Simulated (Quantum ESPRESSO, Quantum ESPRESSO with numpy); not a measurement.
## AlP: Seebeck coefficient, 300 K against p-type doping, fitted and tested on a withheld row

The structure was built from a prototype and need not be the compound's stable phase.

System: AlP, 1 Al and 1 P in the cell, space group F-43m. Cell as run: a = 3.866, b = 3.866, c = 3.866 Å, angles 60.0, 60.0, 60.0°, 2 atoms. From the study “Carriers in AlP”.

Method: DFT PBEsol, scalar-relativistic, plane waves, GBRV ultrasoft pseudopotentials (Quantum ESPRESSO 7.5). Settings shared by all rows: cutoff 40 Ry. Semilocal functionals usually give gaps that are too small, and light masses that are too light along with them. Without spin–orbit coupling the valence top is threefold; the coupling would split off one band and change the heavy-hole masses.

Mean of the diagonal.

Results; the value marked ? is withheld:

```tsv
p-type doping (cm⁻³)	Seebeck coefficient, 300 K (μV/K)
1.000e17	805.4
1.000e18	607.0
3.000e18	?
1.000e19	408.8
3.000e19	314.8
1.000e20	213.3
3.000e20	126.5
1.000e21	61.8
```

**Question.** What Seebeck coefficient, 300 K should the row at p-type doping = 3.000e18 cm⁻³ hold? Fit a suitable law to the other rows.

**Law.** For a non-degenerate semiconductor the Seebeck coefficient moves by (k/e) ln 10 = 198 μV/K for each decade of carriers, a straight line in log10 n. Only rows with |S| over 200 μV/K (a picked bound, near the onset of degeneracy) and past any maximum of |S| are used. In symbols, S = c0 + c1 log10 n, with Seebeck coefficient, 300 K in μV/K.

**Fit.** Least squares on 5 rows: the means are 18.6954 for log10 n and 469.86 for the value; the sums about the means are Sxx = 5.76362 and Sxy = -1138.74. So c1 = Sxy/Sxx = -197.574 and c0 = 469.86 − c1 × 18.6954 = 4163.59.

```tsv
p-type doping (cm⁻³)	log10 n	computed	fit	computed − fit
1.000e17	17	805.4	804.83	0.57
1.000e18	18	607.0	607.26	-0.26
1.000e19	19	408.8	409.68	-0.88
3.000e19	19.477	314.8	315.44	-0.64
1.000e20	20	213.3	212.11	1.19
```

The slope is -198 μV/K a decade, 100 % of the non-degenerate 198.

**Prediction.** At p-type doping = 3.000e18 cm⁻³, log10 n = 18.477, so the law predicts 513.02 μV/K. The computed value is 512.4 μV/K, 0.62 below the prediction (0.1 % of it). The row lies between fitted rows, so this is an interpolation. The miss is smaller than the rms residual of the fit, 0.77.

Wall times in the study that this comes from, which may hold more runs than are used here (Quantum ESPRESSO's pw.x, PBEsol, AlP, 2 atoms, cutoff 40 Ry), all on 4 MPI ranks of Intel Xeon 6975P-C (Granite Rapids), shared host:

| run | k-mesh | dense mesh | runs | wall time |
| --- | --- | --- | --- | --- |
| SCF | 6×6×6 | – | 1 | 2.1 s |
| cell relaxation | 8×8×8 | – | 1 | 6.4 s |
| SCF | 8×8×8 | – | 1 | 2.8 s |
| states at fixed density | 18×18×18 | 18×18×18 | 1 | 11 s |
| bands at fixed density | – | – | 2 | 3.7 to 5.8 s each |

Each time is that of one step. Some steps read the files of earlier runs, which need not all be listed here.

[Launcher and loader lines and one remark on files are left out of these logs.]

[Logs are printed without paths, hosts, clocks, repeated set-up lines and the standing remarks that a program may print on its own settings, such as how far it seeks lower states.]

[Hosts, paths, dates, database ids (printed as entryN), source tags and the programs' standing remarks are cut or masked in the printed files.]
